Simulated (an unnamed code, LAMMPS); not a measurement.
## Finding the fault: Li+ BF4- in ethyl methyl carbonate and dimethoxyethane at 350 K (190 atoms)

Program: the unnamed code. The cell: 48 C, 32 O, 104 H, 1 B, 4 F and 1 Li.

input.yaml

```yaml
crystal:
  lattice:
    - [12.89394, 0.0, 0.0]
    - [0.0, 12.89394, 0.0]
    - [0.0, 0.0, 12.89394]
  atoms:
    - { symbol: C, position: [0.20435, 0.19226, 0.1576] }
    - { symbol: O, position: [0.14986, 0.28863, 0.13442] }
    - { symbol: C, position: [0.21278, 0.37948, 0.16083] }
    - { symbol: C, position: [0.16812, 0.46518, 0.09585] }
    - { symbol: O, position: [0.22025, 0.5586, 0.09343] }
    - { symbol: C, position: [0.21428, 0.61211, 0.19627] }
    - { symbol: H, position: [0.14877, 0.13813, 0.18878] }
    - { symbol: H, position: [0.24074, 0.1654, 0.08692] }
    - { symbol: H, position: [0.26997, 0.21089, 0.20648] }
    - { symbol: H, position: [0.29272, 0.36696, 0.13603] }
    - { symbol: H, position: [0.21041, 0.39622, 0.24133] }
    - { symbol: H, position: [0.16322, 0.44252, 0.0135] }
    - { symbol: H, position: [0.08995, 0.47977, 0.11985] }
    - { symbol: H, position: [0.27182, 0.67571, 0.19836] }
    - { symbol: H, position: [0.22602, 0.56278, 0.26291] }
    - { symbol: H, position: [0.13487, 0.64396, 0.20995] }
    - { symbol: C, position: [0.57009, 0.86079, 0.84914] }
    - { symbol: O, position: [0.51408, 0.85269, 0.94207] }
    [... 166 atom lines left out ...]
    - { symbol: B, position: [0.40755, 0.24186, 0.74329] }
    - { symbol: F, position: [0.32671, 0.31292, 0.76699] }
    - { symbol: F, position: [0.47224, 0.32024, 0.70222] }
    - { symbol: F, position: [0.38092, 0.19662, 0.64428] }
    - { symbol: F, position: [0.4668, 0.18212, 0.80539] }
    - { symbol: Li, position: [0.33552, 0.45191, 0.73441] }
kpoints:
  mp_grid: { grid: [1, 1, 1] }
hamiltonian:
  xc: pbe
  dispersion: d4
scf:
  occupations: { method: fixed }
  max_iter: 50
output:
  forces: true
magnetization:
  spin_polarized: true
  initial_magnetization: 40
```

The run is started by

```bash
dft run input.yaml --threads 8 --pin off --max-ram 15872MiB --backend cpu --events-out ev --progress --plain --runs-dir out
```

The program printed:

```text
Error: inconsistent input (scf.occupations.method, magnetization): a σ = 0 step fill (method: fixed, or a smearing width below the step floor) with no hard lock on the total moment puts the same N_el/2 bands in each spin channel, which gives a total moment of zero, but the starting moments sum to +40.0000 μB; [...]
```

It took 0.05 s on 8 threads of Intel Xeon Platinum 8488C (Sapphire Rapids), shared host; peak memory 0.09 GiB.

What is at fault here, and what would mend it?

An impossible spin: magnetization.initial_magnetization = 40 and magnetization.spin_polarized = true.

The fix is to take out magnetization.initial_magnetization and take out magnetization.spin_polarized.

The program refused it before any cycle.

[Logs are printed without paths, hosts, clocks, repeated set-up lines and the standing remarks that a program may print on its own settings, such as how far it seeks lower states.]

[Hosts, paths, dates, database ids (printed as entryN), source tags and the programs' standing remarks are cut or masked in the printed files.]
